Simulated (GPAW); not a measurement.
## A GW chain in GPAW: TiS2 (2H monolayer)

Wanted: ground state, empty states, screening and self-energy for TiS2 (2H monolayer).

Calculated with GPAW 26.7.0; LDA and many-body steps on it, plane waves.

### Step 1. Starting point

The cell holds 3 atoms: 1 Ti and 2 S. Cell: a = 3.474 Å, b = 3.474 Å, c = 14.400 Å, α = 90.0°, β = 90.0°, γ = 120.0°. Vacuum lies along c.

Structure file:

```
Ti S
1.0
     3.47389    0.00000    0.00000
    -1.73695    3.00848    0.00000
     0.00000    0.00000   14.40000
Ti S
1 2
Direct
  0.33333 0.66667 0.50000
  0.66667 0.33333 0.61777
  0.66667 0.33333 0.38223
```

The start is a generated structure, not a measured one.

### Step 2. Relaxation

This step: GPAW 26.7.0; DFT, LDA, plane waves, PAW.

Gaps follow bond lengths, so the structure is brought to rest first.

The input, run.py:

```python
import json
import numpy as np
from gpaw.mpi import world
from ase import Atoms
from ase.constraints import FixSymmetry
from ase.filters import FrechetCellFilter
from ase.optimize import BFGS
from gpaw import GPAW, PW, FermiDirac

atoms = Atoms(['Ti', 'S', 'S'],
    cell=[[3.4738919600, 0.0000000000, 0.0000000000],
      [-1.7369459800, 3.0084786874, 0.0000000000],
      [0.0000000000, 0.0000000000, 14.4000000000]],
    scaled_positions=[[0.3333333333, 0.6666666667, 0.5000000000],
      [0.6666666667, 0.3333333333, 0.6177719278],
      [0.6666666667, 0.3333333333, 0.3822280722]],
    pbc=(True, True, False))
atoms.set_constraint(FixSymmetry(atoms))
atoms.calc = GPAW(mode=PW(550),
    xc='LDA',
    kpts={'size': (9, 9, 1), 'gamma': True},
    occupations=FermiDirac(0.02),
    convergence={'density': 1e-5},
    txt='relax.txt')
steps = []
opt = BFGS(FrechetCellFilter(atoms, mask=[1, 1, 0, 0, 0, 1]), logfile='bfgs.log')
opt.attach(lambda: steps.append([atoms.get_potential_energy(), atoms.cell[:], atoms.positions.copy(), atoms.get_forces()]))
converged = opt.run(fmax=0.03, steps=50)
res = {'converged': bool(converged), 'steps': steps, 'cell': atoms.cell[:], 'frac': atoms.get_scaled_positions()}

if world.rank == 0:
    with open('result.json', 'w') as f:
        json.dump(res, f, default=lambda x: x.tolist())
```

The run is started by

```sh
$ mpirun -n 4 gpaw python run.py
```

Numbers of over 12 decimals in the logs are rounded to 6 here.

Log:

```text
Step     Time          Energy          fmax
BFGS:    0       -19.229081        2.833892
BFGS:    1       -19.549946        2.456311
BFGS:    2       -20.267639        0.646238
[...]
BFGS:    7       -20.293604        0.041416
BFGS:    8       -20.293759        0.005145
```

Wall time 48 s (4 MPI ranks of Arm Neoverse V1, shared host); peak memory 0.89 GiB; 3.2 min of CPU time.

The steps of the relaxation:

| step | energy less that of the first step (eV) | largest force (eV/Å) |
| --- | --- | --- |
| 1 | 0.0000 | 2.8339 |
| 2 | -0.3209 | 2.4563 |
| 3 | -1.0386 | 0.6462 |
| 4 | -1.0548 | 0.0138 |
| 5 | -1.0578 | 0.1182 |
| 6 | -1.0613 | 0.1805 |
| 7 | -1.0638 | 0.1354 |
| 8 | -1.0645 | 0.0414 |
| 9 | -1.0647 | 0.0037 |

The atoms that moved most (Å):

| atom | dx | dy | dz | length |
| --- | --- | --- | --- | --- |
| S2 | 0.000 | 0.000 | -0.197 | 0.197 |
| S3 | 0.000 | 0.000 | 0.197 | 0.197 |

The relaxed structure:

```xyz
3
Lattice="3.2548 0.0000 0.0000 -1.6274 2.8187 0.0000 0.0000 0.0000 14.4000" Properties=species:S:1:pos:R:3
Ti    0.0000    1.8792    7.2000
S     1.6274    0.9396    8.6985
S     1.6274    0.9396    5.7015
```

### Step 3. Ground state

The ground-state density comes first.

The input, run.py:

```python
import json
import numpy as np
from gpaw.mpi import world
from ase import Atoms
from gpaw import GPAW, PW, FermiDirac

atoms = Atoms(['Ti', 'S', 'S'],
    cell=[[3.2548104421, 0.0000000000, 0.0000000000],
      [-1.6274052211, 2.8187485274, 0.0000000000],
      [0.0000000000, 0.0000000000, 14.4000000000]],
    scaled_positions=[[0.3333333333, 0.6666666667, 0.5000000000],
      [0.6666666667, 0.3333333333, 0.6040590499],
      [0.6666666667, 0.3333333333, 0.3959409501]],
    pbc=(True, True, False))
calc = GPAW(mode=PW(450),
    xc='LDA',
    kpts={'size': (12, 12, 1), 'gamma': True},
    occupations=FermiDirac(0.001),
    nbands=-7,
    convergence={'density': 1e-6, 'bands': -3},
    maxiter=100,
    txt='gs.txt')
atoms.calc = calc
res = {'energy': atoms.get_potential_energy()}
kpts = calc.get_ibz_k_points()
res['kpts'] = kpts
res['eigenvalues'] = [calc.get_eigenvalues(kpt=k) for k in range(len(kpts))]
res['n_electrons'] = calc.get_number_of_electrons()
calc.write('gs.gpw')

if world.rank == 0:
    with open('result.json', 'w') as f:
        json.dump(res, f, default=lambda x: x.tolist())
```

The run is started by

```sh
$ mpirun -n 4 gpaw python run.py
```

Log:

```text
__  _  _
 | _ |_)|_||  |
 |__||  | ||/\| - 26.7.0

Input parameters:
  mode=PW(ecut=450.000000),
  convergence={'density': 1e-06, 'bands': -3},
  kpts=MonkhorstPack(size=(12, 12, 1), gamma=True),
  maxiter=100,
  nbands=-7,
  occupations=Occupations(name='fermi-dirac', width=0.001, fixmagmom=False),
  xc=XC(name='LDA')
  [... matrices ...]
Diagonalizing LCAO Hamiltonian
Converting LCAO to pw mode

           S

        Ti

           S

Atoms  # Å, Bohr magnetons
|   | symbol |         x |        y |        z |    initial magnetic moments |
| 0 |     Ti | -0.000000 | 1.879166 | 7.200000 | ( 0.0000,  0.0000,  0.0000) |
| 1 |      S |  1.627405 | 0.939583 | 8.698450 | ( 0.0000,  0.0000,  0.0000) |
| 2 |      S |  1.627405 | 0.939583 | 5.701550 | ( 0.0000,  0.0000,  0.0000) |

Unit cell  # Å
| periodic |         x |        y |         z |   lengths |     angles |
|      yes |  3.254810 | 0.000000 |  0.000000 |  3.254810 |  90.000000 |
|      yes | -1.627405 | 2.818749 |  0.000000 |  3.254810 |  90.000000 |
|       no |  0.000000 | 0.000000 | 14.400000 | 14.400000 | 120.000000 |

Number of symmetries: 12
Symmetry operations  # r_c * U_cc + t_c -> r_c
|    | kind |            matrix            |
|  0 |  σ   |  1, 1, 0,  0,-1, 0,  0, 0, 1 |
|  1 |  C2  |  1, 1, 0,  0,-1, 0,  0, 0,-1 |
|  2 |  E   |  1, 0, 0,  0, 1, 0,  0, 0, 1 |
|  3 |  σ   |  1, 0, 0,  0, 1, 0,  0, 0,-1 |
|  4 |  C3  |  0, 1, 0, -1,-1, 0,  0, 0, 1 |
|  5 |  S3  |  0, 1, 0, -1,-1, 0,  0, 0,-1 |
|  6 |  σ   |  0,-1, 0, -1, 0, 0,  0, 0, 1 |
|  7 |  C2  |  0,-1, 0, -1, 0, 0,  0, 0,-1 |
|  8 |  σ   | -1, 0, 0,  1, 1, 0,  0, 0, 1 |
|  9 |  C2  | -1, 0, 0,  1, 1, 0,  0, 0,-1 |
| 10 |  C3  | -1,-1, 0,  1, 0, 0,  0, 0, 1 |
| 11 |  S3  | -1,-1, 0,  1, 0, 0,  0, 0,-1 |

BZ-sampling:
  Number of BZ points: 144
  Number of IBZ points: 19

  Monkhorst-Pack size: [12, 12, 1]
  Monkhorst-Pack shift: [0.041667, 0.041667, 0.0]

K-points  # in reciprocal-cell coordinates
|     |                                coordinates |     weight |
|   0 | ( -0.00000000,  -0.00000000,   0.00000000) | 0.00694444 |
|   1 | (  0.08333333,  -0.00000000,   0.00000000) | 0.04166667 |
|   2 | (  0.16666667,  -0.08333333,   0.00000000) | 0.04166667 |
|   3 | (  0.16666667,  -0.00000000,   0.00000000) | 0.04166667 |
|   4 | (  0.25000000,  -0.08333333,   0.00000000) | 0.08333333 |
|   5 | (  0.25000000,  -0.00000000,   0.00000000) | 0.04166667 |
|   6 | (  0.33333333,  -0.16666667,   0.00000000) | 0.04166667 |
|   7 | (  0.33333333,  -0.08333333,   0.00000000) | 0.08333333 |
|   8 | (  0.33333333,  -0.00000000,   0.00000000) | 0.04166667 |
|   9 | (  0.33333333,   0.33333333,   0.00000000) | 0.01388889 |
| ... |                                            |            |
|  18 | (  0.50000000,   0.50000000,   0.00000000) | 0.02083333 |

Plane wave coefficients: 2887
Cutoff: 450.000000 eV

Spin-components: 1 (collinear spins)
Bands:           19
Projectors:      16
Spin-degeneracy: 2
Datatype:        complex128

  Storage: CPU
  Wave functions: 16_640_656 bytes (4_160_164 per core)
  Projectors: 20_143_952 bytes (5_035_988 per core)
  [... matrices ...]
Parallelization:
  kpt:    4
  domain: 1
  band:   1

Density:
  Valence electrons: 24.0
  Components: 1
  Grid points: [16 16 72]
  Charge: 0.0  # |e|

Potential:
  Grid points: [16 16 72]

species:
  Ti:
    name:    Titanium
    Z:       22.0
    valence: 12
    core:    10
    charge:  0.0  # [|e|]
    compensation charges:
      type: gauss
      rc: 0.38  # [Å]
      lmax: 2
    cutoffs:
      filter: 2.23  # [Å]
      core: 1.02  # [Å]
    projectors
    | kind |    occ | energy [eV] | rcut [Å] |
    |   3s |  2.000 |     -62.257 |    1.270 |
    |   4s |  2.000 |      -4.593 |    1.270 |
    |   3p |  6.000 |     -38.791 |    1.058 |
    |   4p |  0.000 |      -1.536 |    1.058 |
    |   3d |  2.000 |      -4.463 |    1.058 |
    |    d |        |      22.748 |    1.058 |

    Using partial waves for Ti as LCAO basis

  S:
    name:    Sulfur
    Z:       16.0
    valence: 6
    core:    10
    charge:  0.0  # [|e|]
    compensation charges:
      type: gauss
      rc: 0.24  # [Å]
      lmax: 2
    cutoffs:
      filter: 1.77  # [Å]
      core: 1.66  # [Å]
    projectors
    | kind |    occ | energy [eV] | rcut [Å] |
    |   3s |  2.000 |     -17.278 |    0.974 |
    |   3p |  4.000 |      -7.106 |    0.979 |
    |    s |        |       9.933 |    0.974 |
    |    p |        |      20.105 |    0.979 |
    |    d |        |       0.000 |    0.900 |

    Using partial waves for S as LCAO basis

Reference energy: -44823.116946  # eV

eigensolver:
  PPCG
  Converge bands: -3
  niter=2

density mixing:
  MSR1-Mixer
  Pratt-step length: 0.05
  Maximum mixing coefficient: 0.75
  Old densities: 10
  SVD Regularization: 0.005
  Good broyden scale: 1.0
  Trust region scale: 1.0
  Backstep threshold: 4.0
  History deletion threshold: 6.0
  Fourier metric: weight=20.0, sigma=0.015

occupation numbers:
  Fermi-Dirac:
    width: 0.0010  # eV

poisson solver:
  ecut: 3600.000000  # eV

xc functional:
  name: None

Initialization done in: 0.958 s

convergence criteria:
- Maximum integral of absolute [dens]ity change: 1e-06 electrons / valence electron
- Maximum [total energy] change in last 3 cyles: 0.0005 eV / valence electron
- Maximum integral of absolute [eigenst]ate change: 4e-08 eV^2 / valence electron
maximum number of iterations: 100

SCF iterations
|iter     |     time |      energy | eigst |  dens |
|iter:   1|  |  -20.934248 | +0.71 |       |
|iter:   2|  |  -20.798879 | -0.59 | -1.08 |
|iter:   3|  |  -20.364496 | -0.92 | -1.13 |
|iter:   4|  |  -20.286028 | -1.27 | -1.44 |
|iter:   5|  |  -20.271274 | -1.76 | -1.71 |
|iter:   6|  |  -20.265792 | -2.58 | -1.95 |
|iter:   7|  |  -20.265771c| -4.05 | -2.89 |
|iter:   8|  |  -20.265777c| -4.95 | -3.52 |
|iter:   9|  |  -20.265778c| -5.54 | -4.10 |
|iter:  10|  |  -20.265778c| -6.23 | -4.75 |
|iter:  11|  |  -20.265778c| -6.63 | -5.21 |
|iter:  12|  |  -20.265778c| -7.26 | -5.71 |
|iter:  13|  |  -20.265778c| -7.53c| -6.32c|

Converged in 13 steps
SCF loop duration: 4.567 s (0.351 s/step)
Energy contributions relative to reference atoms: (reference = -44823.116946)
  [... matrices ...]
Energy contributions:
  Kinetic:          23.063884
  Coulomb:         -23.757753
  Zero:              0.056932
  External:          0.000000
  Xc:              -19.628841
  Entropy:          -0.000000
  Spinorbit:         0.000000
  ----------------------------
  Free energy:     -20.265778
  Extrapolated:    -20.265778

dipole moment: (1.182484, -0.682707, 0.000003)  # |e|*Ang

Fermi level: -1.625
Eigenvalues  # (at kpt = [-0.000, -0.000, 0.000])
| band index |      eig [eV] | occ [0-2] |
|          0 |       -57.710 |     2.000 |
|        ... |               |           |
|          4 |       -14.866 |     2.000 |
|          5 |       -13.558 |     2.000 |
|          6 |        -6.101 |     2.000 |
|          7 |        -2.991 |     2.000 |
|          8 |        -2.991 |     2.000 |
|          9 |        -2.437 |     2.000 |
|         10 |        -1.954 |     2.000 |
|         11 |        -1.954 |     2.000 |
|         12 |        -0.127 |     0.000 |
|         13 |         1.660 |     0.000 |
|         14 |         1.660 |     0.000 |
|         15 |         1.894 |     0.000 |
|         16 |         1.894 |     0.000 |
|         17 |         4.306 |     0.000 |
|         18 |         5.135 |     0.000 |

Gap: 0.618 eV
Transition (v -> c):
  (s=0, k=2, n=11, [0.17, -0.08, 0.00]) -> (s=0, k=12, n=12, [0.42, -0.00, 0.00])
Direct/indirect transitions are different
Direct gap: 0.965 eV
Transition at: (s=0, k=6, n=11, [0.33, -0.17, 0.00])
vacuum-level: 5.079  # V
# Writing to gs.gpw (mode='')
  [... matrices ...]
```

Run time: 7.4 s. Hardware: 4 MPI ranks; peak memory 0.68 GiB.

This step gave:

```yaml
total_energy: -20.27 eV
gap: 0.6178 eV
k_of_the_valence_top: 0.1667, -0.0833, 0
k_of_the_conduction_bottom: 0.4167, 0, 0
least_direct_gap: 0.9655 eV
```

The gap is indirect, with the least direct gap 0.35 eV higher.

### Step 4. Bands along the symmetry lines

Levels along a band path, at the cheap level, show where the edges lie and whether the meshes to come will hold them.

The input, run.py:

```python
import json
import numpy as np
from gpaw.mpi import world
from gpaw import GPAW

path = [[0.000000, 0.000000, 0.000000],
    [0.062500, 0.000000, 0.000000],
    [0.125000, 0.000000, 0.000000],
    [0.187500, 0.000000, 0.000000],
    [0.250000, 0.000000, 0.000000],
    [0.312500, 0.000000, 0.000000],
    [0.375000, 0.000000, 0.000000],
    [0.437500, 0.000000, 0.000000],
    [0.500000, 0.000000, 0.000000],
    [0.479167, 0.041667, 0.000000],
    [0.458333, 0.083333, 0.000000],
    [0.437500, 0.125000, 0.000000],
    [0.416667, 0.166667, 0.000000],
    [0.395833, 0.208333, 0.000000],
    [0.375000, 0.250000, 0.000000],
    [0.354167, 0.291667, 0.000000],
    [0.333333, 0.333333, 0.000000],
    [0.291667, 0.291667, 0.000000],
    [0.250000, 0.250000, 0.000000],
    [0.208333, 0.208333, 0.000000],
    [0.166667, 0.166667, 0.000000],
    [0.125000, 0.125000, 0.000000],
    [0.083333, 0.083333, 0.000000],
    [0.041667, 0.041667, 0.000000],
    [0.000000, 0.000000, 0.000000]]
calc = GPAW('gs.gpw').fixed_density(kpts=path,
    symmetry='off',
    nbands=22,
    convergence={'bands': 18},
    txt='bands.txt')
res = {}
kpts = calc.get_ibz_k_points()
res['kpts'] = kpts
res['eigenvalues'] = [calc.get_eigenvalues(kpt=k) for k in range(len(kpts))]
res['n_electrons'] = calc.get_number_of_electrons()

if world.rank == 0:
    with open('result.json', 'w') as f:
        json.dump(res, f, default=lambda x: x.tolist())
```

The run is started by

```sh
$ mpirun -n 4 gpaw python run.py
```

Log:

```text
Diagonalizing LCAO Hamiltonian
Converting LCAO to pw mode
convergence criteria:
- Maximum integral of absolute [eigenst]ate change: 4e-08 eV^2 / valence electron
maximum number of iterations: 100

SCF iterations
|iter     |     time |      energy | eigst |  dens |
|iter:   1|  |             | +0.66 |       |
|iter:   2|  |             | -0.42 |       |
|iter:   3|  |             | -1.42 |       |
[...]
|iter:   8|  |             | -6.33 |       |
|iter:   9|  |             | -7.02 |       |
|iter:  10|  |             | -7.50c|       |
SCF steps: 10
  __  _  _
 | _ |_)|_||  |
 |__||  | ||/\| - 26.7.0

Input parameters:
  mode=PW(ecut=450.000000),
  convergence={'bands': 18},
  gpts=array([16, 16, 72]),
  kpts=KPoints(kpts=array([[0.      , 0.      , 0.      ],
         [0.0625  , 0.      , 0.      ],
         [0.125   , 0.      , 0.      ],
         [0.1875  , 0.      , 0.      ],
[...]
[0.479167, 0.041667, 0.      ],
         [0.458333, 0.083333, 0.      ],
[...]
[0.416667, 0.166667, 0.      ],
[...]
[0.25    , 0.25    , 0.      ],
[...]
[0.125   , 0.125   , 0.      ],
         [0.083333, 0.083333, 0.      ],
         [0.041667, 0.041667, 0.      ],
         [0.      , 0.      , 0.      ]])),
  maxiter=100,
  nbands=22,
  occupations=Occupations(name='fermi-dirac', width=0.001, fixmagmom=False),
  parallel={},
  symmetry=Symmetry(point_group=False, time_reversal=False),
  xc=XC(name='LDA')
  [... matrices ...]
timing:  # [seconds]
  Total: 0.026  # ━━━━━━━━━━━━━━━━━━━━━━━━━━━━━━━━━━━━━━━━━━━━━━━━━━━━━━━━━━━
```

Elapsed: 7.5 s, on 4 MPI ranks; peak memory 0.74 GiB.

This step gave:

```yaml
gap: 0.6133 eV
k_of_the_valence_top: 0.125, 0.125, 0
k_of_the_conduction_bottom: 0.375, 0, 0
least_direct_gap: 0.9654 eV
```

The gap is 0.613 eV, −0.004 eV from the run before at this level.

Electronic bands along the path, in eV, zero at the top of the highest filled band:

| point | band 9 | band 10 | band 11 | band 12 | band 13 | band 14 | band 15 | band 16 |
| --- | --- | --- | --- | --- | --- | --- | --- | --- |
| Γ | -1.16 | -0.60 | -0.12 | -0.12 | 1.71 | 3.49 | 3.49 | 3.73 |
| halfway | -2.09 | -0.99 | -0.73 | -0.27 | 0.98 | 3.12 | 3.14 | 3.55 |
| M | -2.74 | -1.60 | -0.44 | -0.35 | 0.65 | 2.87 | 3.24 | 4.44 |
| halfway | -2.68 | -1.89 | -1.61 | -0.46 | 1.05 | 2.82 | 3.43 | 4.13 |
| K | -3.28 | -2.48 | -2.06 | -0.56 | 1.39 | 2.49 | 3.82 | 3.87 |
| halfway | -2.27 | -1.56 | -1.02 | -0.06 | 0.90 | 2.92 | 3.21 | 3.40 |
| Γ | -1.16 | -0.60 | -0.12 | -0.12 | 1.71 | 3.49 | 3.49 | 3.73 |

### Step 5. Empty states on the mesh, 9×9×1 mesh, 224 bands

The sums over transitions need many empty states on a uniform mesh; this step solves for them.

The input, run.py:

```python
import json
import numpy as np
from gpaw.mpi import world
from gpaw import GPAW

calc = GPAW('gs.gpw').fixed_density(kpts={'size': (9, 9, 1), 'gamma': True},
    parallel={'domain': 1, 'band': 1},
    txt='nscf.txt')
calc.diagonalize_full_hamiltonian(nbands=224)
calc.write('full.gpw', mode='all')
res = {}
kpts = calc.get_ibz_k_points()
res['kpts'] = kpts
res['eigenvalues'] = [calc.get_eigenvalues(kpt=k) for k in range(len(kpts))]
res['n_electrons'] = calc.get_number_of_electrons()

if world.rank == 0:
    with open('result.json', 'w') as f:
        json.dump(res, f, default=lambda x: x.tolist())
```

The run is started by

```sh
$ mpirun -n 4 gpaw python run.py
```

Log:

```text
Diagonalizing LCAO Hamiltonian
Converting LCAO to pw mode
convergence criteria:
- Maximum integral of absolute [eigenst]ate change: 4e-08 eV^2 / valence electron
maximum number of iterations: 100

SCF iterations
|iter     |     time |      energy | eigst |  dens |
|iter:   1|  |             | +0.24 |       |
|iter:   2|  |             | -1.12 |       |
|iter:   3|  |             | -2.48 |       |
[...]
|iter:   9|  |             | -6.54 |       |
|iter:  10|  |             | -7.15 |       |
|iter:  11|  |             | -7.62c|       |
SCF steps: 11
  __  _  _
 | _ |_)|_||  |
 |__||  | ||/\| - 26.7.0

Input parameters:
  mode=PW(ecut=450.000000),
  convergence={'density': 1e-06, 'bands': -3},
  gpts=array([16, 16, 72]),
  kpts=MonkhorstPack(size=(9, 9, 1), gamma=True),
  maxiter=100,
  nbands=19,
  occupations=Occupations(name='fermi-dirac', width=0.001, fixmagmom=False),
  parallel={'domain': 1, 'band': 1},
  xc=XC(name='LDA')
Matrix size: 2891x2891
# Writing to full.gpw (mode='all')
  [... matrices ...]

timing:  # [seconds]
  Total: 64.213  # ━━━━━━━━━━━━━━━━━━━━━━━━━━━━━━━━━━━━━━━━━━━━━━━━━━━━━━━━━━
```

It took 69 s on 4 MPI ranks; peak memory 3.3 GiB; 4.6 min of CPU time.

Numbers from this step:

| Quantity | Value |
| --- | --- |
| gap | 0.6232 eV |
| k of the valence top | 0.2222, -0.1111, 0 |
| k of the conduction bottom | 0.4444, 0, 0 |
| least direct gap | 1.001 eV |
| k points computed | 12 |
| lowest point of the top converged band, above the valence top | 77.3228 eV |

On this mesh the gap is 0.623 eV.

(Continued in part 2 of 2.)

[Paths, hosts, dates, memory and timing lines, banners, echoed tables and standing remarks are left out of the program output.]

[Logs are printed without paths, hosts, clocks, repeated set-up lines and the standing remarks that a program may print on its own settings, such as how far it seeks lower states.]

[Runs of the session that timed out or met a known fault of the program may be left out.]

[Hosts, paths, dates, database ids (printed as entryN), source tags and the programs' standing remarks are cut or masked in the printed files.]
